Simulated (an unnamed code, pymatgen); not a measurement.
# Powder patterns of ZnBiH₆ with pymatgen

Wanted: positions, intensities and indices of the lines of ZnBiH6. The structure is made up (other elements in a known structure type) and was relaxed with DFT (PBEsol) in that symmetry; it need not be stable.

Library: pymatgen 2026.9.24; kinematic powder X-ray diffraction, neutral independent atoms without anomalous dispersion, Lorentz-polarisation factor of an unpolarised beam without monochromator.

## Run 1: Cu Kα1 X-rays, λ = 1.54056 Å

sample.cif:

```cif
data_sample
_cell_length_a 6.43491
_cell_length_b 6.43491
_cell_length_c 5.94590
_cell_angle_alpha 90.0000
_cell_angle_beta 90.0000
_cell_angle_gamma 120.0000
_space_group_name_H-M_alt 'R-3m'
_space_group_IT_number 166
loop_
_space_group_symop_operation_xyz
  'x,y,z'
  '-x,-y,-z'
  '-y,x-y,z'
  'y,-x+y,-z'
  '-x+y,-x,z'
  'x-y,x,-z'
  'y,x,-z'
  '-y,-x,z'
  'x-y,-y,-z'
  '-x+y,y,z'
  '-x,-x+y,-z'
  'x,x-y,z'
  'x+333333/1000000,y+666667/1000000,z+666667/1000000'
  '-x+333333/1000000,-y+666667/1000000,-z+666667/1000000'
  '-y+333333/1000000,x-y+666667/1000000,z+666667/1000000'
  'y+333333/1000000,-x+y+666667/1000000,-z+666667/1000000'
  '-x+y+333333/1000000,-x+666667/1000000,z+666667/1000000'
  'x-y+333333/1000000,x+666667/1000000,-z+666667/1000000'
  'y+333333/1000000,x+666667/1000000,-z+666667/1000000'
  '-y+333333/1000000,-x+666667/1000000,z+666667/1000000'
  'x-y+333333/1000000,-y+666667/1000000,-z+666667/1000000'
  '-x+y+333333/1000000,y+666667/1000000,z+666667/1000000'
  '-x+333333/1000000,-x+y+666667/1000000,-z+666667/1000000'
  'x+333333/1000000,x-y+666667/1000000,z+666667/1000000'
  'x+666667/1000000,y+333333/1000000,z+333333/1000000'
  '-x+666667/1000000,-y+333333/1000000,-z+333333/1000000'
  '-y+666667/1000000,x-y+333333/1000000,z+333333/1000000'
  'y+666667/1000000,-x+y+333333/1000000,-z+333333/1000000'
  '-x+y+666667/1000000,-x+333333/1000000,z+333333/1000000'
  'x-y+666667/1000000,x+333333/1000000,-z+333333/1000000'
  'y+666667/1000000,x+333333/1000000,-z+333333/1000000'
  '-y+666667/1000000,-x+333333/1000000,z+333333/1000000'
  'x-y+666667/1000000,-y+333333/1000000,-z+333333/1000000'
  '-x+y+666667/1000000,y+333333/1000000,z+333333/1000000'
  '-x+666667/1000000,-x+y+333333/1000000,-z+333333/1000000'
  'x+666667/1000000,x-y+333333/1000000,z+333333/1000000'
loop_
_atom_site_label
_atom_site_type_symbol
_atom_site_fract_x
_atom_site_fract_y
_atom_site_fract_z
_atom_site_occupancy
  Bi1 Bi 0.000000 0.000000 0.500000 1
  Zn1 Zn 0.000000 0.000000 0.000000 1
  H1 H 0.20506 0.41012 0.51264 1
```

run.py:

```python
from pymatgen.analysis.diffraction.xrd import XRDCalculator
from pymatgen.io.cif import CifParser

s = CifParser("sample.cif", occupancy_tolerance=1.01).parse_structures(primitive=False)[0]
print(s.composition.formula, "|", len(s), "sites | density %.3f g/cm^3" % s.density)
calc = XRDCalculator(wavelength="CuKa1")
pat = calc.get_pattern(s, two_theta_range=(10, 70))
from math import pi
print("  2theta        Q        d        I  hkl")
for tt, d, i, hkls in zip(pat.x, pat.d_hkls, pat.y, pat.hkls):
    if i >= 0.5:
        print(f"{tt:8.3f} {2 * pi / d:8.4f} {d:8.4f} {i:8.2f}  " + " ".join("(" + " ".join(map(str, h["hkl"])) + ")x%d" % h["multiplicity"] for h in hkls))
```

```console
$ python run.py
```

```text
Zn3 Bi3 H18 | 24 sites | density 6.552 g/cm^3
  2theta        Q        d        I  hkl
  21.840   1.5453   4.0661    40.03  (1 0 -1 1)x12
  27.703   1.9528   3.2175   100.00  (2 -1 -1 0)x6
  34.154   2.3954   2.6230    59.16  (1 0 -1 2)x12
  35.552   2.4903   2.5231    11.98  (2 0 -2 1)x12
  44.529   3.0905   2.0330    27.86  (2 0 -2 2)x12
  45.656   3.1647   1.9854    13.66  (3 -1 -2 1)x24
  45.740   3.1702   1.9820     2.35  (0 0 0 3)x2
  48.996   3.3824   1.8576    21.23  (3 0 -3 0)x6
  53.254   3.6558   1.7187    34.56  (3 -1 -2 2)x24
  54.318   3.7234   1.6875     7.91  (2 -1 -1 3)x12
  57.216   3.9057   1.6087    13.84  (4 -2 -2 0)x6
  61.985   4.2003   1.4959     5.46  (4 -1 -3 1)x24
  64.866   4.3747   1.4363     9.31  (1 0 -1 4)x12
  68.346   4.5817   1.3714    15.97  (4 -1 -3 2)x24
  69.202   4.6320   1.3565     2.07  (4 0 -4 1)x12
  69.267   4.6358   1.3554     4.02  (3 0 -3 3)x12
```

Run time: 1.7 s on 4 threads of AMD EPYC 7B13 (Zen 3), on a shared host, peak memory 0.22 GiB.

16 lines are printed; the strongest is 110 at 27.70° (d = 3.217 Å).

## Run 2: Cu Kα1 X-rays, λ = 1.54056 Å

Changes to run.py:

```diff
@@ -6 +6 @@
-calc = XRDCalculator(wavelength="CuKa1")
+calc = XRDCalculator(wavelength="CuKa1", debye_waller_factors={"Bi": 0.58, "Zn": 1.16, "H": 1.71})
```

```console
$ python run.py
```

```text
Zn3 Bi3 H18 | 24 sites | density 6.552 g/cm^3
  2theta        Q        d        I  hkl
  21.840   1.5453   4.0661    41.15  (1 0 -1 1)x12
  27.703   1.9528   3.2175   100.00  (2 -1 -1 0)x6
  34.154   2.3954   2.6230    58.11  (1 0 -1 2)x12
  35.552   2.4903   2.5231    12.17  (2 0 -2 1)x12
  44.529   3.0905   2.0330    26.47  (2 0 -2 2)x12
  45.656   3.1647   1.9854    13.57  (3 -1 -2 1)x24
  45.740   3.1702   1.9820     2.33  (0 0 0 3)x2
  48.996   3.3824   1.8576    19.83  (3 0 -3 0)x6
  53.254   3.6558   1.7187    31.62  (3 -1 -2 2)x24
  54.318   3.7234   1.6875     7.78  (2 -1 -1 3)x12
  57.216   3.9057   1.6087    12.45  (4 -2 -2 0)x6
  61.985   4.2003   1.4959     5.29  (4 -1 -3 1)x24
  64.866   4.3747   1.4363     8.11  (1 0 -1 4)x12
  68.346   4.5817   1.3714    13.68  (4 -1 -3 2)x24
  69.202   4.6320   1.3565     1.96  (4 0 -4 1)x12
  69.267   4.6358   1.3554     3.83  (3 0 -3 3)x12
```

It took 1.6 s on 4 threads of AMD EPYC 7B13 (Zen 3), on a shared host, peak memory 0.22 GiB.

16 lines are printed; the strongest is 110 at 27.70° (d = 3.217 Å).

## Run 3: Cu Kα1 X-rays, λ = 1.54056 Å

Changes to run.py:

```diff
@@ -6 +6 @@
-calc = XRDCalculator(wavelength="CuKa1", debye_waller_factors={"Bi": 0.58, "Zn": 1.16, "H": 1.71})
+calc = XRDCalculator(wavelength="CuKa1", debye_waller_factors={"Bi": 1.16, "Zn": 2.32, "H": 3.42})
```

```console
$ python run.py
```

```text
Zn3 Bi3 H18 | 24 sites | density 6.552 g/cm^3
  2theta        Q        d        I  hkl
  21.840   1.5453   4.0661    42.29  (1 0 -1 1)x12
  27.703   1.9528   3.2175   100.00  (2 -1 -1 0)x6
  34.154   2.3954   2.6230    57.08  (1 0 -1 2)x12
  35.552   2.4903   2.5231    12.35  (2 0 -2 1)x12
  44.529   3.0905   2.0330    25.16  (2 0 -2 2)x12
  45.656   3.1647   1.9854    13.47  (3 -1 -2 1)x24
  45.740   3.1702   1.9820     2.30  (0 0 0 3)x2
  48.996   3.3824   1.8576    18.52  (3 0 -3 0)x6
  53.254   3.6558   1.7187    28.95  (3 -1 -2 2)x24
  54.318   3.7234   1.6875     7.62  (2 -1 -1 3)x12
  57.216   3.9057   1.6087    11.22  (4 -2 -2 0)x6
  61.985   4.2003   1.4959     5.09  (4 -1 -3 1)x24
  64.866   4.3747   1.4363     7.07  (1 0 -1 4)x12
  68.346   4.5817   1.3714    11.74  (4 -1 -3 2)x24
  69.202   4.6320   1.3565     1.85  (4 0 -4 1)x12
  69.267   4.6358   1.3554     3.62  (3 0 -3 3)x12
```

Time and hardware: 1.6 s on 4 threads of AMD EPYC 7B13 (Zen 3), on a shared host, peak memory 0.22 GiB.

16 lines are printed; the strongest is 110 at 27.70° (d = 3.217 Å).

## Run 4: Cu Kα1 X-rays, λ = 1.54056 Å

Changes to run.py:

```diff
@@ -6 +6 @@
-calc = XRDCalculator(wavelength="CuKa1", debye_waller_factors={"Bi": 1.16, "Zn": 2.32, "H": 3.42})
+calc = XRDCalculator(wavelength="CuKa1", debye_waller_factors={"Bi": 2.32, "Zn": 4.64, "H": 6.84})
```

```console
$ python run.py
```

```text
Zn3 Bi3 H18 | 24 sites | density 6.552 g/cm^3
  2theta        Q        d        I  hkl
  21.840   1.5453   4.0661    44.63  (1 0 -1 1)x12
  27.703   1.9528   3.2175   100.00  (2 -1 -1 0)x6
  34.154   2.3954   2.6230    55.10  (1 0 -1 2)x12
  35.552   2.4903   2.5231    12.68  (2 0 -2 1)x12
  44.529   3.0905   2.0330    22.74  (2 0 -2 2)x12
  45.656   3.1647   1.9854    13.19  (3 -1 -2 1)x24
  45.740   3.1702   1.9820     2.24  (0 0 0 3)x2
  48.996   3.3824   1.8576    16.19  (3 0 -3 0)x6
  53.254   3.6558   1.7187    24.34  (3 -1 -2 2)x24
  54.318   3.7234   1.6875     7.25  (2 -1 -1 3)x12
  57.216   3.9057   1.6087     9.13  (4 -2 -2 0)x6
  61.985   4.2003   1.4959     4.64  (4 -1 -3 1)x24
  64.866   4.3747   1.4363     5.40  (1 0 -1 4)x12
  68.346   4.5817   1.3714     8.70  (4 -1 -3 2)x24
  69.202   4.6320   1.3565     1.61  (4 0 -4 1)x12
  69.267   4.6358   1.3554     3.16  (3 0 -3 3)x12
```

Run time: 1.6 s on 4 threads of AMD EPYC 7B13 (Zen 3) (shared host), peak memory 0.22 GiB.

16 lines are printed; the strongest is 110 at 27.70° (d = 3.217 Å).

**Reading.** The cell of run 1 is trigonal, R-3m. All indices obey -h+k+l=3n, so the lattice is rhombohedrally centred (R). The space group sets no further condition on zones or rows. Absences alone leave R3, R-3, R32, R3m and R-3m; intensities must choose among them. pymatgen writes hexagonal indices with four numbers and prints one member of each family of equal d, which need not be the member that the centring allows; its multiplicities count absent members too.

[Logs are printed without paths, hosts, clocks, repeated set-up lines and the standing remarks that a program may print on its own settings, such as how far it seeks lower states.]

[A formula made up here can match a known compound.]
